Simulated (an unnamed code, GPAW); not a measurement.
# A Nb chain with an N atom on top of one atom: relaxation, then transmission at several levels

Aim: the conductance of a Nb chain with an N atom on top of one atom after relaxation, and whether geometry, basis or functional moves it most.

Calculated with GPAW 26.7.0 and the unnamed code; unnamed-code plane waves; relaxation of the junction with the lead ends held; PAW set soft_1, in the first sound run; inputs show where later runs differ.

Report form: the programs' logs are mostly left out.

### 1. Starting point

The cell holds 18 atoms: 17 Nb and 1 N. Its edges and angles: a = 9.000 Å, b = 9.000 Å, c = 39.950 Å, α = 90.0°, β = 90.0°, γ = 90.0°. Regions: left lead, 8 atoms (8 Nb); channel, 2 atoms (1 Nb and 1 N); right lead, 8 atoms (8 Nb). Vacuum lies along a and b. The structure is stacked along c, and the current runs across the ab planes.

### 2. Relaxing the atoms

Transmission follows bond lengths closely, so the atoms between the held lead ends are relaxed first, from a slightly shaken start that lets symmetry break.

The input, input.yaml:

```yaml
crystal:
  lattice:
    - [9.0, 0.0, 0.0]
    - [0.0, 9.0, 0.0]
    - [0.0, 0.0, 39.95]
  atoms:
    - { symbol: Nb, position: [0.5, 0.5, 0.0294117647] }
    - { symbol: Nb, position: [0.5, 0.5, 0.0882352941] }
    - { symbol: Nb, position: [0.5, 0.5, 0.1470588235] }
    - { symbol: Nb, position: [0.5, 0.5, 0.2058823529] }
    - { symbol: Nb, position: [0.5, 0.5, 0.2647058824] }
    - { symbol: Nb, position: [0.5, 0.5, 0.3235294118] }
    - { symbol: Nb, position: [0.4985588666, 0.4962330108, 0.3828589564] }
    - { symbol: Nb, position: [0.4963072847, 0.5067130519, 0.4418704221] }
    - { symbol: Nb, position: [0.4988024569, 0.5019017191, 0.5012102046] }
    - { symbol: "N", position: [0.6878243427, 0.4969224511, 0.5007998051] }
    - { symbol: Nb, position: [0.5017258021, 0.4990681632, 0.5596437033] }
    - { symbol: Nb, position: [0.5016892477, 0.5035874695, 0.6172521409] }
    - { symbol: Nb, position: [0.5, 0.5, 0.6764705882] }
    - { symbol: Nb, position: [0.5, 0.5, 0.7352941176] }
    - { symbol: Nb, position: [0.5, 0.5, 0.7941176471] }
    - { symbol: Nb, position: [0.5, 0.5, 0.8529411765] }
    - { symbol: Nb, position: [0.5, 0.5, 0.9117647059] }
    - { symbol: Nb, position: [0.5, 0.5, 0.9705882353] }
kpoints:
  mp_grid: { grid: [1, 1, 2] }
hamiltonian:
  xc: pbe
  pseudopotentials: { kind: paw, paw: { folder: soft_1 } }
scf:
  occupations: { method: fermi_dirac, width: 0.1 }
relax:
  f_tol: 0.03
  max_steps: 80
  constraints: [{ sites: [0, 1, 2, 3, 4, 5, 12, 13, 14, 15, 16, 17] }]
```

Launch:

```
dft run input.yaml --threads 4 --pin off --max-ram 8192MiB --backend cpu --events-out ev --progress --plain --runs-dir out
```

Run time: 4.7 min. Hardware: 4 threads of Arm Neoverse V2, shared host; peak memory 4.5 GiB.

Relaxation path:

```tsv
step	energy less that of the first step (eV)	largest force component (eV/Å)
1	0.0000	2.8349
2	-0.8601	1.4006
3	-1.5809	1.4980
4	-2.2833	1.5148
5	-2.7596	1.4723
6	-3.0380	1.0472
7	-3.1916	0.4605
8	-3.2754	0.4573
9	-3.3895	0.7716
10	-3.5025	1.3361
11	-3.6276	1.1201
12	-3.7197	0.7192
13	-4.0600	1.5396
14	-4.4099	1.8884
15	-4.8592	1.8810
16	-5.1007	1.6535
17	-5.2223	0.3811
18	-5.2388	0.8703
19	-5.2691	0.2063
20	-5.2742	0.0931
21	-5.2750	0.0230
```

The atoms that moved most (Å):

```tsv
atom	dx	dy	dz	length
Nb8	1.631	-0.057	0.452	1.693
Nb7	-0.291	0.032	1.600	1.626
Nb9	-0.914	-0.025	-0.938	1.310
N10	-0.861	0.024	-0.156	0.875
Nb12	0.079	-0.032	-0.631	0.637
Nb11	0.427	0.006	-0.337	0.544
```

Numbers from this step:

| Item | Value |
| --- | --- |
| free energy | -77704.4420 eV |
| smearing term TS | 1.517 eV |
| symmetry operations | 1 |

The relaxation lowered the energy of the cell by 5.28 eV.

### 3. Plane-wave reference (PBE)

A plane-wave run comes first: its basis does not favour the atoms, so it serves as the reference for the orbital bases.

This step: unnamed-code plane waves; Landauer transmission by layers, zero bias; PAW set soft_1 (unnamed code).

The input, input.yaml:

```yaml
crystal:
  lattice:
    - [9.0, 0.0, 0.0]
    - [0.0, 9.0, 0.0]
    - [0.0, 0.0, 39.95]
  atoms:
    - { symbol: Nb, position: [0.5, 0.5, 0.0294117647] }
    - { symbol: Nb, position: [0.5, 0.5, 0.0882352941] }
    - { symbol: Nb, position: [0.5, 0.5, 0.1470588235] }
    - { symbol: Nb, position: [0.5, 0.5, 0.2058823529] }
    - { symbol: Nb, position: [0.5, 0.5, 0.2647058824] }
    - { symbol: Nb, position: [0.5, 0.5, 0.3235294118] }
    - { symbol: Nb, position: [0.4662463258, 0.4997413093, 0.422897715] }
    - { symbol: Nb, position: [0.6774935702, 0.5003821899, 0.4531809927] }
    - { symbol: Nb, position: [0.3972285786, 0.4991120687, 0.4777342012] }
    - { symbol: "N", position: [0.5922080288, 0.4995720135, 0.4968960485] }
    - { symbol: Nb, position: [0.5491173506, 0.4997532913, 0.5512128975] }
    - { symbol: Nb, position: [0.5104344742, 0.4999893659, 0.6014476429] }
    - { symbol: Nb, position: [0.5, 0.5, 0.6764705882] }
    - { symbol: Nb, position: [0.5, 0.5, 0.7352941176] }
    - { symbol: Nb, position: [0.5, 0.5, 0.7941176471] }
    - { symbol: Nb, position: [0.5, 0.5, 0.8529411765] }
    - { symbol: Nb, position: [0.5, 0.5, 0.9117647059] }
    - { symbol: Nb, position: [0.5, 0.5, 0.9705882353] }
kpoints:
  mp_grid: { grid: [1, 1, 2] }
hamiltonian:
  xc: pbe
  pseudopotentials: { kind: paw, paw: { folder: soft_1 } }
scf:
  occupations: { method: fermi_dirac, width: 0.1 }
output:
  transmission:
    leads: [[0, 1]]
    e_range: [-2, 2]
    de: 0.025
    kmesh: [1, 1]
    reduced_basis: true
  write_potential: true
  write_density: true
  volumetric_format: npy
```

The job ended after 2.6 min (4 threads; peak memory 4.6 GiB; 7.5 min of CPU time).

Numbers from this step:

* free energy: -77704.4431 eV
* lead level: 0 eV from the Fermi level
* transmission at the Fermi level (one spin): 0.4857
* open channels of the lead at the Fermi level (one spin): 6
* step of the potential along the lead: 20.8 meV
* offset of the lead: 0 Å
* filling of the lead less its bulk value, in size: 41.9 meV
* conductance: 0.5296 G₀

One spin. Transmission, zone mean against energy, zero at the Fermi level:

```tsv
energy (eV)	transmission, zone mean
-2.000	0.192
-1.925	0.962
-1.900	0.907
-1.800	0.346
-1.700	0.399
-1.600	0.994
-1.500	0.228
-1.400	0.395
-1.300	0.485
-1.200	0.969
-1.100	0.130
-1.000	0.182
-0.900	0.128
-0.800	0.0968
-0.700	0.0779
-0.600	0.0673
-0.500	0.0634
-0.400	0.0674
-0.300	0.104
-0.200	0.237
-0.100	0.940
0.000	0.486
0.100	0.288
0.200	0.618
0.300	0.0335
0.400	0.0453
0.500	0.0594
0.600	0.0749
0.700	0.0954
0.800	0.131
0.900	0.707
1.000	0.246
1.100	0.660
1.125	1.07
1.200	0.373
1.300	0.461
1.400	0.775
1.500	1.00
1.600	0.724
1.700	0.438
1.800	0.358
1.900	0.369
2.000	0.0952
```

One spin. Open channels, zone mean against energy, zero at the Fermi level:

```tsv
energy (eV)	open channels, zone mean
-2.000	3
-1.800	3
-1.600	3
-1.400	4
-1.200	4
-1.000	4
-0.800	4
-0.600	4
-0.400	6
-0.200	6
0.000	6
0.200	6
0.400	6
0.600	6
0.800	6
1.000	6
1.200	6
1.400	6
1.600	6
1.800	4
2.000	2
```

Crystal 0, spin -, k parallel (0, 0); distinct values, listed up to 1.5 1/Å. Table of Im kz of the slowest decaying states by energy, zero at the Fermi level:

```tsv
energy (eV)	decay 1 (Å⁻¹)	decay 2 (Å⁻¹)	decay 3 (Å⁻¹)	decay 4 (Å⁻¹)
-2.000	0.402	0.768	0.771	1.12
-1.800	0.323	0.721	0.725	1.09
-1.600	0.216	0.670	0.674	1.07
-1.400	0.614	0.618	1.04	1.16
-1.200	0.552	0.556	1.01	1.14
-1.000	0.479	0.484	0.986	1.12
-0.800	0.392	0.397	0.958	1.09
-0.600	0.275	0.282	0.928	1.07
-0.400	0.898	0.898	1.04	1.17
-0.200	0.866	1.02	1.14	1.27
0.000	0.833	0.833	0.990	1.12
0.200	0.798	0.963	1.09	1.23
0.400	0.760	0.760	0.935	1.07
0.600	0.721	0.721	0.906	1.04
0.800	0.678	0.876	1.02	1.16
1.000	0.631	0.631	0.845	0.989
1.200	0.577	0.813	0.961	1.12
1.400	0.513	0.513	0.780	0.932
1.600	0.427	0.427	0.745	0.902
1.800	0.225	0.225	0.708	0.871
2.000	0.151	0.151	0.279	0.279
```

Crystal 0, spin -, k parallel (0, 0). The Re kz of states that move upwards by energy, zero at the Fermi level:

```tsv
energy (eV)	channel 1 (Å⁻¹)	channel 2 (Å⁻¹)	channel 3 (Å⁻¹)	channel 4 (Å⁻¹)	channel 5 (Å⁻¹)	channel 6 (Å⁻¹)
-2.000	-1.02	-1.02	0.304	-	-	-
-1.800	-0.965	-0.965	0.330	-	-	-
-1.600	-0.919	-0.919	0.354	-	-	-
-1.400	-0.876	-0.876	0.105	0.376	-	-
-1.200	-0.836	-0.836	0.263	0.398	-	-
-1.000	-0.799	-0.799	0.357	0.419	-	-
-0.800	-0.763	-0.762	0.431	0.440	-	-
-0.600	-0.728	-0.728	0.458	0.496	-	-
-0.400	-0.693	-0.693	0.0331	0.0698	0.477	0.553
-0.200	-0.660	-0.660	0.290	0.296	0.496	0.604
0.000	-0.627	-0.627	0.413	0.417	0.514	0.652
0.200	-0.593	-0.593	0.510	0.513	0.532	0.698
0.400	-0.559	-0.559	0.550	0.595	0.597	0.741
0.600	-0.524	-0.524	0.567	0.673	0.675	0.781
0.800	-0.488	-0.488	0.584	0.748	0.749	0.821
1.000	-0.448	-0.448	0.601	0.821	0.823	0.859
1.200	-0.403	-0.403	0.618	0.896	0.896	0.897
1.400	-0.347	-0.347	0.635	0.933	0.975	0.976
1.600	-0.263	-0.263	0.651	0.968	1.06	1.06
1.800	0.668	1.00	1.18	1.18	-	-
2.000	0.684	1.04	-	-	-	-
```

The electrostatic potential energy of an electron (with the applied field's), less the Fermi level, planar mean oscillates, so the rows of the table below give means over windows of 2.37 Å about each position, cut where the curve ends. Its maxima inside the range that stand out by 2 % of the span (Å: eV): 2.4: 3.66, 4.7: 3.60, 7.1: 3.66, 9.5: 3.53, 11.7: 3.64, 14.8: 3.50, 20.7: 3.14, 23.1: 3.15, 25.6: 3.69, 28.3: 3.65, 30.5: 3.57, 32.8: 3.65, 35.2: 3.60, 37.6: 3.66. Its first 14 minima: 1.2: 1.64, 3.6: 1.64, 5.9: 1.64, 8.3: 1.63, 10.5: 1.61, 13.0: 1.32, 18.6: -0.162, 22.0: 1.32, 24.0: 1.48, 26.9: 1.46, 29.4: 1.65, 31.7: 1.63, 34.0: 1.64, 36.4: 1.64.

The electrostatic potential energy of an electron (with the applied field's), less the Fermi level, planar mean by z; means over each step:

z (Å), electrostatic potential energy of an electron (with the applied field's), less the Fermi level, planar mean (eV) and a bar from the least value:
```
     1.19       2.67 ###########################
     3.56       2.67 ###########################
     5.93       2.66 ###########################
     8.29       2.64 ###########################
    10.67       2.63 ##########################
    13.04       2.36 #######################
    15.41       2.93 ##############################
    17.77       0.35 
    20.14       1.89 ##################
    22.52       2.19 #####################
    24.89       2.76 ############################
    27.25       2.53 #########################
    29.62       2.65 ###########################
    32.00       2.66 ###########################
    34.37       2.66 ###########################
    36.74       2.67 ###########################
    39.11       2.44 ########################
```

The valence density, planar mean oscillates, so the rows of the table below give means over windows of 2.37 Å about each position, cut where the curve ends. Its first 14 maxima inside the range that stand out by 2 % of the span (Å: e/Å³): 1.2: 0.118, 3.6: 0.118, 5.9: 0.118, 8.3: 0.117, 10.5: 0.117, 12.9: 0.117, 17.0: 0.133, 18.3: 0.158, 22.0: 0.119, 24.1: 0.118, 27.1: 0.117, 29.4: 0.118, 31.7: 0.117, 34.0: 0.118. Its first 14 minima: 2.4: 0.0272, 4.7: 0.0269, 7.1: 0.0275, 9.5: 0.0266, 11.7: 0.0295, 14.9: 0.00518, 17.5: 0.120, 20.9: 0.0189, 23.1: 0.0424, 25.4: 0.0137, 28.3: 0.0284, 30.5: 0.0267, 32.8: 0.0276, 35.2: 0.0266.

Table of valence density, planar mean by z; means over each step:

```tsv
z (Å)	valence density, planar mean (e/Å³)
1.19	0.0679
3.56	0.0680
5.93	0.0679
8.29	0.0680
10.67	0.0683
13.04	0.0647
15.41	0.0214
17.77	0.139
20.14	0.0767
22.52	0.0799
24.89	0.0528
27.25	0.0669
29.62	0.0680
32.00	0.0681
34.37	0.0679
36.74	0.0681
39.11	0.0779
```

The largest of the program's own error estimates on the conductance is 34 %. T at the Fermi level is 0.486 of 6 open channels a spin.

### 4. Double-zeta polarised basis

Localised orbitals split the wire into layers that couple to their neighbours alone, which is what the Green's function method needs; double zeta with polarisation is the usual level for numbers.

This step: GPAW LCAO, PAW setups; Landauer transmission from Green's functions with principal layers (ASE), zero bias (GPAW 26.7.0).

The input, run.py:

```python
import json
import numpy as np
from ase import Atoms
from ase.transport.calculators import TransportCalculator
from gpaw import GPAW, FermiDirac
from gpaw.lcao.tools import get_lcao_hamiltonian
from scipy.linalg import eigh

# The junction with lead layers at both ends, along the third cell vector
device = Atoms(
    ['Nb', 'Nb', 'Nb', 'Nb', 'Nb', 'Nb', 'Nb', 'Nb', 'Nb', 'N', 'Nb', 'Nb', 'Nb', 'Nb', 'Nb', 'Nb', 'Nb', 'Nb'],
    positions=[
        [4.50000, 4.50000, 1.17500],
        [4.50000, 4.50000, 3.52500],
        [4.50000, 4.50000, 5.87500],
        [4.50000, 4.50000, 8.22500],
        [4.50000, 4.50000, 10.57500],
        [4.50000, 4.50000, 12.92500],
        [4.19622, 4.49767, 16.89476],
        [6.09744, 4.50344, 18.10458],
        [3.57506, 4.49201, 19.08548],
        [5.32987, 4.49615, 19.85100],
        [4.94206, 4.49778, 22.02096],
        [4.59391, 4.49990, 24.02783],
        [4.50000, 4.50000, 27.02500],
        [4.50000, 4.50000, 29.37500],
        [4.50000, 4.50000, 31.72500],
        [4.50000, 4.50000, 34.07500],
        [4.50000, 4.50000, 36.42500],
        [4.50000, 4.50000, 38.77500]],
    cell=[[9.0, 0.0, 0.0], [0.0, 9.0, 0.0], [0.0, 0.0, 39.95]],
    pbc=True)

# One principal layer of the lead: the first 5 atoms of the device
lead = Atoms(
    ['Nb', 'Nb', 'Nb', 'Nb', 'Nb'],
    positions=[
        [4.50000, 4.50000, 1.17500],
        [4.50000, 4.50000, 3.52500],
        [4.50000, 4.50000, 5.87500],
        [4.50000, 4.50000, 8.22500],
        [4.50000, 4.50000, 10.57500]],
    cell=[[9.0, 0.0, 0.0], [0.0, 9.0, 0.0], [0.0, 0.0, 11.75]],
    pbc=True)

settings = dict(mode='lcao', basis='dzp', xc='PBE', h=0.18,
                occupations=FermiDirac(0.1), maxiter=250,
                mixer=dict(beta=0.1, nmaxold=8, weight=100.0),
                convergence=dict(density=0.0001))
energies = np.arange(-2, 2 + 1e-9, 0.025)
eta = 0.0001
n1, n2 = 1, 1
# k and -k transmit alike, so half of the mesh across the current serves
mesh = [(i, j) for i in range(n1) for j in range(n2) if (i, j) <= (-i % n1, -j % n2)]
weights = np.array([1 if (i, j) == (-i % n1, -j % n2) else 2 for i, j in mesh]) / (n1 * n2)

# [... helper functions left out ...]
fermi_lead = ground_state(lead, (1, 1, 10), 'lead.txt')
fermi_device = ground_state(device, (1, 1, 2), 'device.txt')
# [... loop over the mesh left out, but for ...]
        # Shift the lead onto the potential of the device's first layer
        shift = ((H[:, 0, 0] - H0[:, 0, 0]) / S0[0, 0]).real.mean()
# [...]
kT = 8.617333e-5 * 300
bias = [0.1, 0.2, 0.5, 1.0, 1.5, 2.0]
# [... integrals and printing left out ...]
```

Launch:

```
OMP_NUM_THREADS=1 OPENBLAS_NUM_THREADS=1 python run.py
```

Numbers from this step:

```yaml
conductance: 0.4781 G₀
largest_coupling_past_the_next_principal_layer: 3.09e-7 eV
largest_misfit_of_the_first_principal_layer: 0.1845 eV
shift_that_aligns_the_lead: -0.03096 eV
basis_functions_of_the_junction: 506
basis_functions_of_a_principal_layer: 145
transmission_at_the_fermi_level_one_spin: 0.4286
```

One spin. Table of transmission, zone mean by energy, zero at the Fermi level:

```tsv
energy (eV)	transmission, zone mean
-2.000	0.879
-1.900	0.280
-1.800	0.236
-1.700	0.552
-1.650	0.986
-1.600	0.548
-1.500	0.180
-1.400	0.315
-1.300	0.895
-1.200	0.951
-1.100	0.0901
-1.000	0.151
-0.900	0.0927
-0.800	0.0671
-0.700	0.0557
-0.600	0.0510
-0.500	0.0505
-0.400	0.0542
-0.300	0.0833
-0.200	0.188
-0.100	0.924
-0.075	0.939
0.000	0.429
0.100	0.245
0.200	0.568
0.300	0.0310
0.400	0.0383
0.500	0.0524
0.600	0.0716
0.700	0.102
0.800	0.147
0.900	0.587
1.000	0.334
1.100	0.976
1.200	0.536
1.300	0.482
1.400	0.722
1.500	0.965
1.600	0.734
1.700	0.0660
1.800	0.251
1.900	0.446
2.000	0.165
```

Not self-consistent under bias; the bias window is split evenly. The current through one cell, from the zero-bias transmission by bias:

```tsv
bias (V)	current through one cell, from the zero-bias transmission (μA)
0.100	3.78
0.200	7.73
0.500	15.6
1.000	18.2
1.500	20.8
2.000	27.6
```

Transmission of the three most open eigenchannels against energy, zero at the Fermi level:

```tsv
energy (eV)	channel 1	channel 2	channel 3
-2.000	0.878	5.2e-4	1.9e-4
-1.900	0.279	9.6e-4	2.9e-4
-1.800	0.232	0.00411	4.7e-4
-1.700	0.549	0.00143	8.1e-4
-1.600	0.546	0.00170	1.8e-4
-1.500	0.170	0.00940	0.00110
-1.400	0.276	0.0389	3.1e-4
-1.300	0.892	0.00256	4.9e-4
-1.200	0.619	0.330	9.1e-4
-1.100	0.0869	0.00201	7.1e-4
-1.000	0.150	4.9e-4	2.4e-4
-0.900	0.0919	6.1e-4	1.4e-4
-0.800	0.0661	8.0e-4	1.0e-4
-0.700	0.0545	0.00102	8.4e-5
-0.600	0.0496	0.00125	7.8e-5
-0.500	0.0489	0.00147	7.8e-5
-0.400	0.0523	0.00169	9.0e-5
-0.300	0.0808	0.00201	4.0e-4
-0.200	0.183	0.00227	0.00189
-0.100	0.896	0.0254	0.00252
0.000	0.422	0.00347	0.00272
0.100	0.241	0.00273	0.00101
0.200	0.564	0.00275	4.8e-4
0.300	0.0185	0.0120	3.2e-4
0.400	0.0290	0.00890	2.5e-4
0.500	0.0436	0.00847	2.4e-4
0.600	0.0618	0.00940	3.1e-4
0.700	0.0892	0.0114	8.3e-4
0.800	0.131	0.0152	7.3e-4
0.900	0.372	0.191	0.0237
1.000	0.273	0.0553	0.00629
1.100	0.679	0.293	0.00280
1.200	0.529	0.00388	0.00231
1.300	0.413	0.0632	0.00282
1.400	0.685	0.0283	0.00496
1.500	0.931	0.0205	0.00875
1.600	0.590	0.113	0.0262
1.700	0.0516	0.0140	3.9e-4
1.800	0.242	0.00579	0.00195
1.900	0.444	0.00139	3.9e-6
2.000	0.165	6.7e-4	3.9e-6
```

At the Fermi level T is 0.429 against 0.486 in plane waves. Couplings past the next layer reach 3.1e-7 eV, small enough to drop; the matrix elements of the cell's first layer differ from the bulk lead's by up to 0.18 eV. That layer keeps its own values in the calculation, and only beyond it is the lead taken as perfect. The Fermi levels of lead and junction count from different zeros of potential, one for each periodic cell; with both set to zero, the small remaining shift is what aligns them. By hand: G = 0.4781 × 77.48 μS = 37.0 μS, a resistance of 27.0 kΩ; at 0.1 V a linear junction would pass 3.70 μA, and the integral over the bias window gives 3.78 μA.

### 5. GPAW, szp: basis = "szp(dzp)"

The second zeta is dropped, the polarisation orbitals stay.

Changes to run.py since step 4:

```diff
@@ -45,3 +45,3 @@
 
-settings = dict(mode='lcao', basis='dzp', xc='PBE', h=0.18,
+settings = dict(mode='lcao', basis='szp(dzp)', xc='PBE', h=0.18,
                 occupations=FermiDirac(0.1), maxiter=250,
```

This step gave:

```
conductance                                    : 0.3104 G₀
thermopower                                    : 65.32 μV/K
largest coupling past the next principal layer : 3.02e-7 eV
largest misfit of the first principal layer    : 0.1863 eV
shift that aligns the lead                     : -0.02572 eV
basis functions of the junction                : 281
basis functions of a principal layer           : 80
transmission at the Fermi level (one spin)     : 0.2566
```

The conductance, 0.310 G₀, lies 35 % below that of the dzp run.

### 6. Minimal basis

The minimal basis is the cheapest rung: no second zeta and no polarisation.

Changes to run.py since step 5:

```diff
@@ -45,3 +45,3 @@
 
-settings = dict(mode='lcao', basis='szp(dzp)', xc='PBE', h=0.18,
+settings = dict(mode='lcao', basis='sz(dzp)', xc='PBE', h=0.18,
                 occupations=FermiDirac(0.1), maxiter=250,
```

This step gave:

```
conductance                                    : 0.2988 G₀
largest coupling past the next principal layer : 2.94e-7 eV
largest misfit of the first principal layer    : 0.1810 eV
shift that aligns the lead                     : -0.02653 eV
basis functions of the junction                : 225
basis functions of a principal layer           : 65
transmission at the Fermi level (one spin)     : 0.2452
```

One spin. Table of transmission, zone mean by energy, zero at the Fermi level:

```tsv
energy (eV)	transmission, zone mean
-2.000	0.305
-1.900	0.118
-1.800	0.146
-1.700	0.500
-1.650	0.882
-1.600	0.252
-1.500	0.915
-1.400	0.209
-1.300	0.152
-1.200	0.366
-1.100	0.860
-1.000	0.349
-0.900	0.145
-0.800	0.0866
-0.700	0.0629
-0.600	0.0513
-0.500	0.0457
-0.400	0.0450
-0.300	0.0624
-0.200	0.138
-0.100	0.822
0.000	0.245
0.100	0.150
0.200	0.620
0.300	0.0455
0.400	0.0361
0.500	0.0434
0.600	0.0547
0.700	0.0732
0.800	0.104
0.900	0.160
1.000	0.336
1.050	1.15
1.100	0.382
1.200	0.499
1.300	0.332
1.400	0.282
1.500	0.703
1.600	1.02
1.675	1.10
1.700	0.995
1.800	0.811
1.825	1.28
1.900	0.638
2.000	0.594
```

The conductance, 0.299 G₀, lies 38 % below that of the dzp run.

(Part 1 of 2 ends here.)

[Logs are printed without paths, hosts, clocks, repeated set-up lines and the standing remarks that a program may print on its own settings, such as how far it seeks lower states.]

[Hosts, paths, dates, database ids (printed as entryN), source tags and the programs' standing remarks are cut or masked in the printed files.]
